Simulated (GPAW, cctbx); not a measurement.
# Y2Si2B: deformation density and structure factors from DFT

Aim: compute the bonding part of the density of Y2Si2B, find which reflections carry it, and see how it biases an ordinary refinement.

The cell comes from substitution in a known structure type and wasn't matched to any measured phase. All numbers below are calculated.

**1. Find the equilibrium geometry**

The density hangs on the geometry, so cell and atoms are relaxed first, with the symmetry held. The cutoff is set higher than for the density because stress converges slowly with plane waves.

Settings: GPAW 26.7.0, PBE, 670 eV, 5×5×5 k-points, Fermi–Dirac width 0.1 eV, BFGS to 0.03 eV/Å.

```text
cell
1.0
    -3.835000000    0.000000000    0.000000000
    -1.917500000   -2.842500000    4.167000000
    -1.917500000    2.842500000    4.167000000
Y Si B
2 2 1
Direct
0.788400000 0.711600000 0.711600000
0.211600000 0.288400000 0.288400000
0.500000000 0.289600000 0.710400000
0.500000000 0.710400000 0.289600000
0.000000000 0.000000000 0.000000000
```

```console
$ OMP_NUM_THREADS=1 mpirun -n 4 gpaw python run.py > gpaw.log
```

```text
BFGS:    0      -28.052370        1.212211
BFGS:    1      -28.125289        0.920505
BFGS:    2      -28.259629        0.847325
BFGS:    3      -28.283100        0.913040
...
BFGS:   14      -28.678615        0.096909
BFGS:   15      -28.680000        0.052534
BFGS:   16      -28.680460        0.024997
cell  3.4535 5.5778 5.5778  62.99 71.97 71.97
volume 89.196 A^3, largest force 0.024 eV/A, largest stress 0.15 GPa
```

The cell moved far, while the k-mesh and basis were chosen for the start, so the final shape may be somewhat biased.

After 16 steps the volume has changed by -1.8 % and the energy by -0.628 eV; the largest stress left is 0.15 GPa. It took 3.7 min on 4 cores of Arm Neoverse V2 (shared host), peak memory 1.3 GiB.

Relaxed structure: Immm (no. 71), a = 3.4535 Å, b = 5.8281 Å, c = 8.8631 Å, α = 90.00°, β = 90.00°, γ = 90.00°.

| atom | mult. | x | y | z |
| --- | --- | --- | --- | --- |
| Y1 | 4 | 0 | 1/2 | 0.2126 |
| Si1 | 4 | 1/2 | 0.7613 | 0 |
| B1 | 2 | 0 | 0 | 0 |

**2. The all-electron density**

X-rays see the whole electron density, so the PAW density is rebuilt with its core regions. Subtracting spherical free atoms from the same code cancels the cores and leaves the deformation density Δρ, the part due to bonding.

Settings: PBE, 550 eV, 7×7×7 k-points, Fermi–Dirac width 0.1 eV; primitive cell of 5 atoms.

```console
$ OMP_NUM_THREADS=1 mpirun -n 4 gpaw python run.py > gpaw.log
```

```text
|iter:   1|       0s |  -28.933750 | -0.06 |       |
|iter:   2|       2s |  -28.834636 | -1.94 | -1.18 |
|iter:   3|       3s |  -28.586914 | -1.27 | -1.23 |
...
|iter:   7|      10s |  -28.602870c| -5.14 | -3.19 |
|iter:   8|      11s |  -28.602884c| -6.41 | -3.55 |
|iter:   9|      13s |  -28.602885c| -7.86c| -4.36c|
```

```text
gpts.py:43: UserWarning: Initial realspace grid (20,32,32) inconsistent with symmetries.
gpts.py:43: UserWarning: Initial realspace grid (20,32,32) inconsistent with symmetries.
gpts.py:43: UserWarning: Initial realspace grid (20,32,32) inconsistent with symmetries.
gpts.py:43: UserWarning: Initial realspace grid (20,32,32) inconsistent with symmetries.
gpts.py:70: UserWarning: Using symmetrized grid: (32,32,32).
gpts.py:70: UserWarning: Using symmetrized grid: (32,32,32).
gpts.py:70: UserWarning: Using symmetrized grid: (32,32,32).
gpts.py:70: UserWarning: Using symmetrized grid: (32,32,32).
grid (64, 64, 64)  electrons 111.000  moved by bonding 0.814 e
deformation density beyond 0.5 A of the nuclei: max 0.078, min -0.103 e/A^3
atom        x       y       z   Voronoi charge  moment
Y 1    0.7874  0.7126  0.7126      0.174       0.00
Y 2    0.2126  0.2874  0.2874      0.174       0.00
Si3    0.5000  0.2386  0.7614     -0.083       0.00
Si4    0.5000  0.7614  0.2386     -0.083       0.00
B 5    0.0000  0.0000  0.0000     -0.181       0.00
mean inner potential of superposed free atoms 20.718 V
total magnetic moment 0.000 muB
```

Deformation density in a plane through the shortest contact of the Si atom at the origin, in 0.01 e/Å³ (clipped at ±99); x from -1.6 to 3.8 Å, y from 2.4 down to -2.4 Å:

```text
  5   6   5   .   .   1   5   0  -5   .   .  -5  -2   1   1   1
  5   4   .   .   .   5   7  -1  -6   .   .  -7  -3   0   1   1
  2   1  -3   0   4   6   4  -3 -10  -7  -5  -3  -1   0   0   0
  0   0   1   5   7   4   1  -1  -2   1   4   3   1   0   0  -1
  0   0   0   1  -1  -5  -5  -1   4   6   6   2   0   1   0  -3
  0  -1  -3  -6   .   .  -9   0   6   5   5   .  -3   3   2  -5
  1   0  -4  -6   .   .  -5   2   7   2   .   .   2   6   4  -5
  1   1  -2  -5   .   .  -5   1   3  -2  -2   .   4   6   2  -8
  1   1   0  -2  -4  -5  -3   0   1   0   1   6   7   4   0  -5
  0   1   1   1   0   0  -1   0   0   1   3   4   2  -2  -2   1
 -3  -1   1   1   1   1   1   0   0  -1  -3  -4  -7 -10  -4   3
 -5  -4  -1   1   1   1   1   1   0  -2  -6   .   .   .  -3   6
  .  -6  -2   0   1   1   1   1   1  -1  -5   .   .  -5  -2   5
```

Atoms in or within 0.15 Å of the plane: Si (2.7, -2.2), Si (0.0, 0.0), Si (1.7, 2.2), B (2.2, 0.0), B (-0.5, 2.2) Å. Dots mark points within about 0.45 Å of a nucleus; large values next to them are atomic features.

B gains most (-0.18 e) and Y loses most (+0.17 e), as electronegativity suggests. Such charges fall far short of formal ones, since overlapping free atoms already put density on their neighbours. Along the shortest contact from the Si atom at the map's origin, Si–B at 2.22 Å, Δρ is +0.06 e/Å³ at the midpoint and highest, +0.07, 1.21 Å from Si (points within 0.5 Å of a nucleus left out): a modest build-up. At the midpoints of other shortest contacts it is -0.01 (Si–Si, 2.78 Å), +0.01 (Y–Si, 2.90 Å) and -0.01 (Y–B, 3.08 Å) e/Å³. Point values carry grid noise of about 0.01 e/Å³. The run needed 9 iterations, 21 s.

**3. Structure factors**

The Fourier components of Δρ, added to those of the free atoms, give the static X-ray structure factors; the Mott–Bethe relation turns them into the Fourier components V of the potential that fast electrons feel.

```text
static structure factors of the conventional cell: F in electrons, V (Mott-Bethe) in volts
   h  k  l      d  |F| table  |F| free   |F| DFT   change   |V| free  |V| DFT  change %
   0  1  1  4.8696    21.303    21.366    21.215   -0.150     0.571    0.663     16.0
   0  0  2  4.4315    68.976    69.073    68.760   -0.312     2.038    2.196      7.7
   1  0  1  3.2179     5.691     5.788     5.931    0.143     1.043    1.004     -3.7
   1  1  0  2.9711   124.993   125.018   124.565   -0.453     5.664    5.767      1.8
   0  2  0  2.9140    93.032    92.948    92.840   -0.108     3.844    3.868      0.6
   0  1  3  2.6351    88.975    88.963    89.102    0.139     4.648    4.623     -0.5
   1  1  2  2.4678   111.500   111.443   111.526    0.083     5.270    5.257     -0.2
   0  2  2  2.4348   141.101   141.078   140.583   -0.495     6.621    6.696      1.1
   1  0  3  2.2450   108.974   108.945   108.103   -0.842     4.931    5.040      2.2
   0  0  4  2.2158   111.573   111.579   110.804   -0.775     5.869    5.967      1.7
   1  2  1  2.1600    68.233    68.264    68.423    0.159     4.011    3.992     -0.5
   0  3  1  1.8976    29.026    29.005    28.960   -0.045     0.849    0.853      0.5
   1  2  3  1.7784    32.925    32.937    33.376    0.440     0.216    0.180    -16.6
   1  1  4  1.7762    62.541    62.536    62.658    0.122     1.910    1.900     -0.5
```

The largest X-ray change is -0.84 e on 103, 0.8 % of |F|. For electrons V goes as (Z − F)/g², so a change of F counts against Z − F, which is small at low angle and wherever the atoms' terms cancel: |V| of 123 moves by -16.6 % (0.22 to 0.18 V) against +1.3 % in |F|. The last three rows still change by up to 0.44 e; the table stops while the angles are still low. The tabulated Hartree–Fock atoms differ from the free DFT atoms by up to 0.10 e, so the choice of reference atom matters too.

**4. How cheap can the run be?**

Cutoff and k-mesh: one is changed at a time, to find what the result needs.

```csv
run,ΔF 103 (e),ΔF 004 (e),ΔF 022 (e),q(B) (e),moved (e),time
550 eV 7×7×7,-0.842,-0.775,-0.495,-0.181,0.814,21 s
250 eV 7×7×7,-0.817,-0.803,-0.473,-0.171,0.775,12 s
350 eV 7×7×7,-0.838,-0.779,-0.491,-0.180,0.802,13 s
750 eV 7×7×7,-0.843,-0.774,-0.497,-0.181,0.816,37 s
550 eV 2×2×2,-0.876,-0.727,-0.470,-0.173,0.873,7.6 s
550 eV 4×4×4,-0.829,-0.803,-0.488,-0.185,0.816,11 s
```

Within 0.02 e of the base on all three: 350 eV 7×7×7 and 750 eV 7×7×7. The largest error, 0.048 e, comes with 550 eV 2×2×2. Times are from shared hosts.

**5. Refining ordinary atoms against data with bonding**

Routine crystallography fits spherical atoms. To see the bias, intensities are simulated from tabulated atoms plus the DFT change ΔF, so that bonding alone can misfit (5832 reflections of the full sphere, merged to the counts below, to 0.4 Å, 1.5 % proportional noise plus counting noise, assumed isotropic U as listed, Δρ smeared by the mean U) and refined with cctbx over different ranges.

| range | data | R1 | GooF | U Y1 (true 0.0029) | U Si1 (true 0.0041) | U B1 (true 0.0051) | largest shift (Å) | Δρ max, min (e/Å³) |
| --- | --- | --- | --- | --- | --- | --- | --- | --- |
| all data | 860 | 0.0043 | 0.96 | 0.0029 | 0.0041 | 0.0054 | 0.0002 | 0.32, -0.29 |
| low resolution, d > 0.84 | 110 | 0.0036 | 1.03 | 0.0029 | 0.0039 | 0.0050 | 0.0003 | 0.13, -0.14 |
| high order, d < 0.75 | 711 | 0.0047 | 0.95 | 0.0029 | 0.0041 | 0.0054 | 0.0002 | 0.36, -0.28 |
| occupancies free, d > 0.7 | 176 | 0.0036 | 0.99 | 0.0029 | 0.0039 | 0.0046 | 0.0005 | 0.17, -0.14 |

With all data GooF is 0.96, so at this noise the bonding hardly shows; the top residual peak lies 1.39 Å from Si and 1.39 Å from Si, between them. No U is off by more than 3 s.u. at low resolution. With Y1 held at 1 and the scale free, the other occupancies refine to Si1 0.998(0.002) and B1 0.988(0.010), within three s.u. of full.

**6. Answer**

Bonding moves 0.81 e in the primitive cell of Y2Si2B and changes the structure factors of the conventional cell in the table above by at most 0.84 e (103, 0.8 %), and among reflections above 2 % of the strongest by up to 2.5 % (101). The shortest bond, Si–B, has Δρ = +0.06 e/Å³ at its midpoint. Within 0.02 e of the base on all three: 350 eV 7×7×7 and 750 eV 7×7×7. The largest error, 0.048 e, comes with 550 eV 2×2×2. With all data GooF is 0.96, so at this noise the bonding hardly shows. Limits: static density, frozen cores, no spin–orbit coupling.

[Outputs are excerpts: Python notices, other lines and further rows are left out; steps that failed or that the build refused (PBEsol, TPSS) are not shown.]

[Logs are printed without paths, hosts, clocks, repeated set-up lines and the standing remarks that a program may print on its own settings, such as how far it seeks lower states.]
